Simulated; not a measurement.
Computed results, one entry a study.

**A hypothetical structure for CrIBr2**

The structure is monoclinic, space group C2/c (No. 15). The conventional cell has a = 11.635 Å, b = 6.898 Å, c = 6.253 Å, α = 90.00°, β = 90.28°, γ = 90.00°. Nearest to I lie 2 Cr at 2.70 Å. Br has 2 Cr at 2.48 Å nearest. Nearest to Cr lie 4 Br at 2.48 Å and 2 I at 2.70 Å. Farther neighbours and most contacts between anions are not listed.

```
method               : DFT, PBEsol, plane-wave PAW, files of the set soft_1, scalar-relativistic, ferromagnetic start, cell and ions relaxed at zero pressure; PAW set soft_1 (and 1 further level or step)
program              : unnamed code
settings of one run  : cutoff 420 eV, 5×5×5 k-mesh, Fermi-Dirac occupations, smearing width 0.05 eV, collinear spin, PAW set soft 1, starting moments 0 0 0 0 0 0 3 3 μB
cost                 : 2 runs, 2.3 min in all on 4 threads of Arm Neoverse V2, shared host (the runs of this entry)
notes                : In doubt: warnings of the run leave room for a lower electronic state, so energies may not be the lowest and differences between runs may mislead. The run is spin-polarised, with a total moment of 6.00 μB a cell (absolute 6.81). The program’s warnings: other magnetic order. Spin-orbit coupling is left out, which can matter for elements this heavy. The program estimates, without running it, that another magnetic order lies lower than the one relaxed here.
space group, relaxed : C2/c
conventional cell    : a = 11.635, b = 6.898, c = 6.253 Å; α = 90.0°, β = 90.3°, γ = 90.0°
volume per atom      : 31.37 Å³ (guess 31.66)
total moment         : 6.00 μB in the cell of 8 atoms
```

CrIBr2 relaxes to C2/c with a = 11.635, b = 6.898 and c = 6.253 Å. The guessed volume was near the relaxed one.

[Logs are printed without paths, hosts, clocks, repeated set-up lines and the standing remarks that a program may print on its own settings, such as how far it seeks lower states.]

[Hosts, paths, dates, database ids (printed as entryN), source tags and the programs' standing remarks are cut or masked in the printed files.]
